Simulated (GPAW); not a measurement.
**N K-edge XANES of InNi3N (Pm-3m)**

What does one-electron theory with a core hole give for the N K edge of InNi3N (Pm-3m)?

Main program and level: GPAW 26.7.0; X-ray absorption from dipole matrix elements to empty bands, plane-wave PAW LDA.

### 1. Set-up

Symmetry: Pm-3m, No. 221, cubic system. The conventional cell has a = 3.840 Å, b = 3.840 Å, c = 3.840 Å, α = 90.00°, β = 90.00°, γ = 90.00°. In has 12 Ni at 2.72 Å nearest. Nearest to Ni lie 2 N at 1.92 Å. Nearest to N lie 6 Ni at 1.92 Å. Farther neighbours and most contacts between anions are not listed.

Structure file:

```
In Ni N
1.0
     3.83986    0.00000    0.00000
     0.00000    3.83986    0.00000
     0.00000    0.00000    3.83986
In Ni N
1 3 1
Cartesian
  0.0000 0.0000 0.0000
  0.0000 1.9199 1.9199
  1.9199 0.0000 1.9199
  1.9199 1.9199 0.0000
  1.9199 1.9199 1.9199
```

### 2. Ground state of the crystal

A plain self-consistent run shows whether there is a gap and which moments survive; both decide the set-up of the core-hole run.

scf.py reads:

```python
import numpy as np
from ase import Atoms
from ase.parallel import parprint, paropen
from gpaw import GPAW, PW, FermiDirac, Mixer, MixerDif, setup_paths
from gpaw.test import gen
setup_paths.insert(0, '.')
gen('N', name='nch1s', xcname='LDA', corehole=(1, 0, 0), write_xml=True)
from gpaw.mpi import world
world.barrier()

atoms = Atoms('InNi3N',
    cell=[[3.83985571, 0, 0],
     [0, 3.83985571, 0],
     [0, 0, 3.83985571]],
    scaled_positions=[[0, 0, 0],
     [0, 0.5, 0.5],
     [0.5, 0, 0.5],
     [0.5, 0.5, 0],
     [0.5, 0.5, 0.5]],
    magmoms=[0.0, 2.0, -2.0, 2.0, 0.0],
    pbc=True)
atoms.calc = calc = GPAW(legacy_gpaw=True, mode=PW(500, force_complex_dtype=True), xc='LDA', setups={4: 'nch1s'},
    kpts={'size': (7, 7, 7), 'gamma': True}, occupations=FermiDirac(0.05),
    charge=0, mixer=MixerDif(0.05, 8, 50), maxiter=150,
    convergence={'density': 0.0001, 'eigenstates': 1e-6}, txt='scf.txt')
energy = atoms.get_potential_energy() + calc.get_reference_energy()
ef = calc.get_fermi_level()
out = dict(energy=energy, fermi=ef, forces=atoms.get_forces().tolist(), magmoms=atoms.get_magnetic_moments().tolist())
parprint(f'all-electron energy {energy:.4f} eV, Fermi level {ef:.4f} eV')
ev = np.array([[calc.get_eigenvalues(k, s) for k in range(len(calc.get_ibz_k_points()))] for s in range(calc.get_number_of_spins())])
out['homo'], out['lumo'], out['counts'] = ev[ev < ef].max(), ev[ev > ef].min(), sorted(set((ev < ef).sum((0, 2)).tolist()))
out['filled'] = (ev[:, 0] < ef).sum(1).tolist()
import json
with paropen('out.json', 'w') as f:
    json.dump(out, f)
```

Run with:

```bash
$ OMP_NUM_THREADS=1 mpirun -n 4 gpaw python scf.py
```

Numbers of over 12 decimals in the logs are rounded to 6 here.

The program printed:

```text
Input parameters:
  convergence: {density: 0.0001,
                eigenstates: 1e-06}
  kpts: {gamma: True,
         size: (7, 7, 7)}
  maxiter: 150
  mixer: {backend: pulay,
          beta: 0.05,
          method: difference,
          nmaxold: 8,
          weight: 50}
  mode: {ecut: 500.0,
         force_complex_dtype: True,
         name: pw}
  occupations: {fixmagmom: False,
                name: fermi-dirac,
                width: 0.05}
  setups: {4: nch1s}

Initialize ...

[... PAW data sets ...]

Reference energy: -285206.952475  # eV

Spin-polarized calculation.
Initial magnetic moment: 2.000000

[... convergence settings ...]
Symmetries present (total): 16
  [... symmetry matrices ...]

343 k-points: 7 x 7 x 7 Monkhorst-Pack grid
40 k-points in the irreducible part of the Brillouin zone
       k-points in crystal coordinates                weights
   0:     0.00000000    0.00000000    0.00000000          1/343
   1:     0.00000000    0.14285714    0.00000000          2/343
   2:     0.00000000    0.28571429    0.00000000          2/343
   3:     0.00000000    0.42857143    0.00000000          2/343
   4:     0.14285714    0.00000000    0.00000000          4/343
   5:     0.14285714    0.00000000    0.14285714          4/343
   6:     0.14285714    0.14285714    0.00000000          8/343
   7:     0.14285714    0.14285714    0.14285714          8/343
   8:     0.14285714    0.28571429    0.00000000          8/343
   9:     0.14285714    0.28571429    0.14285714          8/343
          ...
  39:     0.42857143    0.42857143    0.42857143          8/343

Wave functions: Plane wave expansion
  Cutoff energy: 500.000 eV
  Number of coefficients (min, max): 1410, 1449
  Pulay-stress correction: 0.000000 eV/Ang^3 (de/decut=0.000000)
  Using FFTW library
  Wavefunction extrapolation:
    Improved wavefunction reuse through dual PAW basis

Occupation numbers: Fermi-Dirac:
  width: 0.0500  # eV

Eigensolver
   Davidson(niter=2)

Densities:
  Coarse grid: 20*20*20 grid
  Fine grid: 40*40*40 grid
  Total Charge: 0.000000

Density mixing:
  Method: difference
  Backend: pulay
  Linear mixing parameter: 0.05
  old densities: 8
  Width of damping distribution: 1.1
  Damping of long wavelength oscillations: 50

[... Hamiltonian set-up ...]
Number of atoms: 5
Number of atomic orbitals: 49
Number of bands in calculation: 45
Number of valence electrons: 66
Bands to converge: occupied

... initialized

Initializing position-dependent things.

Density initialized from atomic densities
Creating initial wave functions:
  45 bands from LCAO basis set

Positions:
   0 In     0.000000    0.000000    0.000000    ( 0.0000,  0.0000,  0.0000)
   1 Ni     0.000000    1.919928    1.919928    ( 0.0000,  0.0000,  2.0000)
   2 Ni     1.919928    0.000000    1.919928    ( 0.0000,  0.0000, -2.0000)
   3 Ni     1.919928    1.919928    0.000000    ( 0.0000,  0.0000,  2.0000)
   4 N      1.919928    1.919928    1.919928    ( 0.0000,  0.0000,  0.0000)

Unit cell:
           periodic     x           y           z      points  spacing
  1. axis:    yes    3.839856    0.000000    0.000000    20     0.1920
  2. axis:    yes    0.000000    3.839856    0.000000    20     0.1920
  3. axis:    yes    0.000000    0.000000    3.839856    20     0.1920

  Lengths:   3.839856   3.839856   3.839856
  Angles:   90.000000  90.000000  90.000000

Effective grid spacing dv^(1/3) = 0.1920

iter:   1   -37.969338                   +2.0019
iter:   2   -38.886904   -0.47  -1.41    +0.7600
iter:   3   -38.190804   -0.95  -1.50    +0.1274
iter:   4   -38.136002   -2.26  -1.83    +0.0891
iter:   5   -38.118746   -2.40  -1.90    +0.0206
iter:   6   -38.394069   -2.24  -2.05    +0.0073
iter:   7   -38.119439   -2.09  -1.95    -0.0007
iter:   8   -38.120828   -3.34  -2.59    -0.0004
iter:   9   -38.105821c  -3.54  -2.66    -0.0002
iter:  10   -38.105992c  -4.45  -3.29    -0.0001
iter:  11   -38.105042c  -4.99  -3.45    -0.0000
iter:  12   -38.105023c  -5.73  -3.91    -0.0000
iter:  13   -38.105033c  -6.74c -4.30c   +0.0000

Converged after 13 iterations.

Dipole moment: (-0.000000, -0.000000, -0.000000) |e|*Ang

Total magnetic moment: (0.000000, 0.000000, 0.000002)
Local magnetic moments:
   0 In ( 0.000000,  0.000000, -0.000001)
   1 Ni ( 0.000000,  0.000000,  0.000001)
   2 Ni ( 0.000000,  0.000000, -0.000001)
   3 Ni ( 0.000000,  0.000000,  0.000001)
   4 N  ( 0.000000,  0.000000, -0.000000)

Energy contributions relative to reference atoms: (reference = -285206.952475)

Kinetic:        +40.945905
Potential:      -29.401649
External:        +0.000000
XC:             -49.734245
Entropy (-ST):   -0.015659
Local:           +0.092785
SIC:             +0.000000
--------------------------
Free energy:    -38.112862
Extrapolated:   -38.105033

Spin contamination: 0.000002 electrons
Showing only first 2 kpts
                      Up                     Down
 Kpt  Band  Eigenvalues  Occupancy  Eigenvalues  Occupancy
  0    31      8.90983    1.00000      8.90983    1.00000
  0    32      9.03755    1.00000      9.03756    1.00000
  0    33     10.62798    0.00000     10.62798    0.00000
  0    34     11.99460    0.00000     11.99460    0.00000

  1    31      8.91996    1.00000      8.91996    1.00000
  1    32      8.96225    1.00000      8.96225    1.00000
  1    33     10.71581    0.00000     10.71581    0.00000
  1    34     11.42919    0.00000     11.42919    0.00000

Fermi level: 9.81486

No gap
No difference between direct/indirect transitions

Forces in eV/Ang:
  0 In   -0.00000    0.00000   -0.00000
  1 Ni   -0.00000    0.00000    0.00000
  2 Ni    0.00000    0.00000    0.00000
  3 Ni    0.00000    0.00000   -0.00000
  4 N    -0.00000    0.00000    0.00000
Scalar-relativistic atomic LDA calculation for N (Nitrogen, Z=7)
Core hole in 1s state (1s occupation: 2.0)
300 radial gridpoints.
|------------------------------------------------|
|------------------------------------------------|
[... the atom generator's iteration count ...]

Energy contributions:
-------------------------
Kinetic:      +53.816217
XC:            -6.142385
Potential:   -101.727472
-------------------------
Total:        -54.053639

state      eigenvalue         ekin         rmax
-----------------------------------------------
1s^2.0 :   -14.019608    21.782698        0.149
2s^2.0 :    -0.676924     2.368146        1.016
2p^3.0 :    -0.265967     1.838177        0.965
-----------------------------------------------
(units: Bohr and Hartree)

Generating PAW setup
Kinetic energy of the core from tauc = 43.592016
Cutoffs:
rc(s)=1.140
rc(p)=1.000
rc(d)=1.090
rc(vbar)=1.120
rc(comp)=1.090
rc(nct)=1.140

Kinetic energy of the core states: 43.565395
Charge: 0.0
Core electrons: 2.0
Valence electrons: 5.0
Pseudo-core charge: 0.013034
Shape function alpha=8.417
Pseudo-electron charge 5.012684
state    eigenvalue         norm
--------------------------------
2s(2) :    -0.676924     1.071713
*s    :     0.323076
2p(3) :    -0.265967     0.952074
*p    :     0.734033
*d    :     0.000000
--------------------------------

Diagonalizing with gridspacing h=0.050

state   all-electron     PAW
-------------------------------
2s:      -0.676924    -0.677975
2p:      -0.265967    -0.268121
*d:                    0.048644
*f:                    0.076426
-------------------------------
all-electron energy -285245.0575 eV, Fermi level 9.8149 eV
```

It took 19 s on 4 MPI ranks of Intel Xeon Platinum 8488C (Sapphire Rapids), shared host; peak memory 0.27 GiB.

The mesh shows no gap, so the system is treated as a metal and the core electron is put at the Fermi level (neutral cell).

### 3. Spectrum without a core hole, N atom 5

This cheap baseline ignores the attraction of the hole: it shows the absorber's empty states as they are in the ground state. The data set with a hole of occupation 0 only carries the core orbital.

The absorber has 6 Ni at 1.92 Å (octahedral, site symmetry m-3m).

xas.py reads:

```python
import numpy as np
from ase import Atoms
from ase.parallel import parprint, paropen
from gpaw import GPAW, PW, FermiDirac, Mixer, MixerDif, setup_paths
from gpaw.test import gen
setup_paths.insert(0, '.')
gen('N', name='nch1s', xcname='LDA', corehole=(1, 0, 0), write_xml=True)
from gpaw.mpi import world
world.barrier()

atoms = Atoms('InNi3N',
    cell=[[3.83985571, 0, 0],
     [0, 3.83985571, 0],
     [0, 0, 3.83985571]],
    scaled_positions=[[0, 0, 0],
     [0, 0.5, 0.5],
     [0.5, 0, 0.5],
     [0.5, 0.5, 0],
     [0.5, 0.5, 0.5]],
    magmoms=[0.0, 2.0, -2.0, 2.0, 0.0],
    pbc=True)
atoms.calc = calc = GPAW(legacy_gpaw=True, mode=PW(500, force_complex_dtype=True), xc='LDA', setups={4: 'nch1s'},
    kpts={'size': (9, 9, 9), 'gamma': True}, occupations=FermiDirac(0.1),
    charge=0, mixer=MixerDif(0.05, 8, 50), maxiter=150,
    convergence={'density': 0.0001, 'eigenstates': 1e-6}, txt='scf.txt')
energy = atoms.get_potential_energy() + calc.get_reference_energy()
ef = calc.get_fermi_level()
out = dict(energy=energy, fermi=ef, forces=atoms.get_forces().tolist(), magmoms=atoms.get_magnetic_moments().tolist())
parprint(f'all-electron energy {energy:.4f} eV, Fermi level {ef:.4f} eV')
ev = np.array([[calc.get_eigenvalues(k, s) for k in range(len(calc.get_ibz_k_points()))] for s in range(calc.get_number_of_spins())])
out['homo'], out['lumo'], out['counts'] = ev[ev < ef].max(), ev[ev > ef].min(), sorted(set((ev < ef).sum((0, 2)).tolist()))
out['filled'] = (ev[:, 0] < ef).sum(1).tolist()

from ase.units import Ha
from gpaw.xas import dipole_matrix_elements
nb = int(calc.get_number_of_electrons() / 2) + 52
top = nb
nscf = calc.fixed_density(kpts={'size': (7, 7, 7), 'gamma': True},
    convergence={'eigenstates': 1.0}, txt='nscf.txt')
nscf.diagonalize_full_hamiltonian(nbands=nb)
cell = atoms.cell.array
ops = [cell.T @ U.T @ np.linalg.inv(cell.T) for U in nscf.wfs.kd.symmetry.op_scc]
E = np.arange(-25, 34, 0.1)
fwhm = np.interp(E, [4, 25], [0.9, 3.5])
Y, X, zero, highest = 0, 0, 1e9, 1e9
for spin in range(nscf.get_number_of_spins()):
    wfs = nscf.wfs
    mine = wfs.bd.get_slice()  # this rank's bands
    A = dipole_matrix_elements(wfs.setups[4])
    eps = np.zeros((wfs.kd.nibzkpts, nb))
    d = np.zeros((3, A.shape[1], wfs.kd.nibzkpts, nb), complex)
    for kpt in wfs.kpt_u:
        if kpt.s == spin and 4 in kpt.P_ani:
            eps[kpt.k, mine] = kpt.eps_n * Ha
            d[:, :, kpt.k, mine] = (kpt.weight * wfs.nspins / 2) ** 0.5 * np.inner(A, kpt.P_ani[4])
    world.sum(eps)
    world.sum(d)
    T = np.einsum('amkn,bmkn->abkn', d, d.conj()).real
    T = sum(np.einsum('ai,ijkn,bj->abkn', R, T, R) for R in ops) / len(ops)
    empty = eps > ef
    zero, highest = min(zero, eps[empty].min()), min(highest, eps[:, top - 1].min())
    lines = [(eps, T, empty)] if spin == 0 else lines + [(eps, T, empty)]
for eps, T, empty in lines:
    f = np.einsum('aakn->akn', T).reshape(3, -1)
    x = eps.ravel() - zero
    w = np.interp(x, E, fwhm) / 2.35482
    g = np.exp(-0.5 * ((E[:, None] - x) / w) ** 2) / (w * (2 * np.pi) ** 0.5)
    Y = Y + (f * empty.ravel()) @ g.T
    X = X + (f * ~empty.ravel()) @ g.T
out.update(E=E.round(2).tolist(), xas=Y.tolist(), xes=X.tolist(), zero=zero, valid=highest - zero, nk=len(eps), nb=nb)
for i in range(0, len(E), 10):
    parprint(f'{E[i]:7.2f}', *(f'{v:10.3e}' for v in Y[:, i]))
import json
with paropen('out.json', 'w') as f:
    json.dump(out, f)
```

Run with:

```bash
$ OMP_NUM_THREADS=1 mpirun -n 4 gpaw python xas.py
```

The program printed:

```text
Input parameters:
  convergence: {density: 0.0001,
                eigenstates: 1e-06}
  kpts: {gamma: True,
         size: (9, 9, 9)}
  maxiter: 150
  mixer: {backend: pulay,
          beta: 0.05,
          method: difference,
          nmaxold: 8,
          weight: 50}
  mode: {ecut: 500.0,
         force_complex_dtype: True,
         name: pw}
  occupations: {fixmagmom: False,
                name: fermi-dirac,
[...]
2s:      -0.676924    -0.677975
2p:      -0.265967    -0.268121
*d:                    0.048644
*f:                    0.076426
-------------------------------
all-electron energy -285245.0535 eV, Fermi level 9.7946 eV
 -25.00 8.516e-252 8.515e-252 8.516e-252
 -24.00 4.876e-242 4.876e-242 4.876e-242
 -23.00 1.778e-232 1.778e-232 1.778e-232
 -22.00 4.129e-223 4.129e-223 4.129e-223
[...]
32.00  1.835e-04  1.835e-04  1.835e-04
  33.00  1.953e-04  1.953e-04  1.953e-04
[key lines of the parts left out:]
Converged after 13 iterations.
Dipole moment: (-0.000000, -0.000000, -0.000000) |e|*Ang
Free energy:    -38.135780
Fermi level: 9.79459
```

Run time: 2.4 min. Hardware: 4 MPI ranks; peak memory 0.57 GiB; 9.4 min of CPU time.

The N K spectrum, N atom 5, no core hole (energy from the lowest empty level; intensity scaled to a mean of 1 over the first 20 eV):

```
E (eV)  intensity
 -2.00       0.00
 -1.25       0.00
 -0.50       0.14
  0.25       0.96
  1.00       1.51
  1.75       1.97
  2.50       2.35
  3.25       1.22
  4.00       0.78
  4.75       0.75
  5.50       0.84
  6.25       1.18
  7.00       1.73
  7.75       1.10
  8.50       0.49
  9.25       0.46
 10.00       0.52
 10.75       0.55
 11.50       0.59
 12.25       0.74
 13.00       0.99
 13.75       1.29
 14.50       1.45
 15.25       1.31
 16.00       0.97
 16.75       0.69
 17.50       0.58
 18.25       0.61
 19.00       0.63
 19.75       0.61
 20.50       0.57
 21.25       0.56
 22.00       0.56
 22.75       0.54
 23.50       0.49
 24.25       0.45
 25.00       0.46
 25.75       0.52
 26.50       0.60
 27.25       0.68
 28.00       0.72
 28.75       0.71
 29.50       0.66
 30.25       0.59
 31.00       0.54
 31.75       0.52
```

Main maxima below 24 eV (height): 2.3 eV (2.51), 7.0 eV (1.73), 14.5 eV (1.45) and 19.0 eV (0.63). A K edge sees empty p states; the first features are N p mixed into the empty d states of the Ni neighbours, and the broad ones above probably into the cations' higher empty bands.

The same matrix elements for filled bands give the N K emission of N atom 5 (ground-state approximation; energy from the lowest empty level, largest value 1):

```
E (eV)  emission
-24.00      0.00
-23.25      0.00
-22.50      0.00
-21.75      0.00
-21.00      0.00
-20.25      0.00
-19.50      0.00
-18.75      0.00
-18.00      0.00
-17.25      0.00
-16.50      0.00
-15.75      0.00
-15.00      0.00
-14.25      0.00
-13.50      0.00
-12.75      0.00
-12.00      0.00
-11.25      0.00
-10.50      0.00
 -9.75      0.01
 -9.00      0.15
 -8.25      0.37
 -7.50      0.51
 -6.75      0.69
 -6.00      0.97
 -5.25      0.25
 -4.50      0.07
 -3.75      0.07
 -3.00      0.04
 -2.25      0.06
 -1.50      0.06
 -0.75      0.24
  0.00      0.15
  0.75      0.01
  1.50      0.00
  2.25      0.00
  3.00      0.00
```

Emission maxima: -6.2 eV (1.00) and -0.6 eV (0.27).

### 4. Reference energy of the supercell

The photon energy needs a difference of total energies, so the cell and mesh of the coming hole run are first run without a hole.

Changes to scf.py since step 2:

```diff
@@ -10,15 +10,20 @@
 
-atoms = Atoms('InNi3N',
-    cell=[[3.83985571, 0, 0],
-     [0, 3.83985571, 0],
-     [0, 0, 3.83985571]],
+atoms = Atoms('In2Ni6N2',
+    cell=[[3.83985571, 0, 3.83985571],
+     [0, 3.83985571, 3.83985571],
+     [0, -3.83985571, 3.83985571]],
     scaled_positions=[[0, 0, 0],
      [0, 0.5, 0.5],
+     [0, 0.5, 0],
+     [0, 0, 0.5],
+     [0.5, 0, 0],
+     [0.5, 0.5, 0.5],
      [0.5, 0, 0.5],
      [0.5, 0.5, 0],
-     [0.5, 0.5, 0.5]],
-    magmoms=[0.0, 2.0, -2.0, 2.0, 0.0],
+     [0.5, 0.25, 0.75],
+     [0.5, 0.75, 0.25]],
+    magmoms=[0.0, 0.0, 2.0, 2.0, -2.0, -2.0, 2.0, 2.0, 0.0, 0.0],
     pbc=True)
-atoms.calc = calc = GPAW(legacy_gpaw=True, mode=PW(500, force_complex_dtype=True), xc='LDA', setups={4: 'nch1s'},
-    kpts={'size': (7, 7, 7), 'gamma': True}, occupations=FermiDirac(0.05),
+atoms.calc = calc = GPAW(legacy_gpaw=True, mode=PW(500, force_complex_dtype=True), xc='LDA', setups={8: 'nch1s'},
+    kpts={'size': (5, 5, 5), 'gamma': True}, occupations=FermiDirac(0.1),
     charge=0, mixer=MixerDif(0.05, 8, 50), maxiter=150,
```

Run with:

```bash
$ OMP_NUM_THREADS=1 mpirun -n 4 gpaw python scf.py
```

The program printed:

```text
Input parameters:
  convergence: {density: 0.0001,
                eigenstates: 1e-06}
  kpts: {gamma: True,
         size: (5, 5, 5)}
  maxiter: 150
  mixer: {backend: pulay,
          beta: 0.05,
          method: difference,
          nmaxold: 8,
          weight: 50}
  mode: {ecut: 500.0,
         force_complex_dtype: True,
         name: pw}
  occupations: {fixmagmom: False,
                name: fermi-dirac,
[...]
2s(2) :    -0.676924     1.071713
*s    :     0.323076
2p(3) :    -0.265967     0.952074
*p    :     0.734033
*d    :     0.000000
--------------------------------

Diagonalizing with gridspacing h=0.050

state   all-electron     PAW
-------------------------------
2s:      -0.676924    -0.677975
2p:      -0.265967    -0.268121
*d:                    0.048644
*f:                    0.076426
-------------------------------
all-electron energy -570490.1120 eV, Fermi level 9.8167 eV
[key lines of the parts left out:]
Converged after 15 iterations.
Dipole moment: (-0.000000, -0.000000, -0.000000) |e|*Ang
Free energy:    -76.270585
Fermi level: 9.81672
```

Run time: 67 s. Hardware: 4 MPI ranks; peak memory 0.52 GiB; 4.4 min of CPU time.

Reference energy: -570490.112 eV with the cores included.

(Continued in part 2 of 2.)

[Banner, clock and machine lines of the logs are left out without a mark of their own.]

[Logs are printed without paths, hosts, clocks, repeated set-up lines and the standing remarks that a program may print on its own settings, such as how far it seeks lower states.]

[Hosts, paths, dates, database ids (printed as entryN), source tags and the programs' standing remarks are cut or masked in the printed files.]

[Lists of maxima count a maximum above −3 eV only where it reaches 4 % of the highest in the window and stands out from its surroundings by 2 % of it (1.5 % where it reaches 55 %); shoulders and weaker maxima are passed over, and of the rest the first, up to two pre-edge ones and the few strongest are named.]
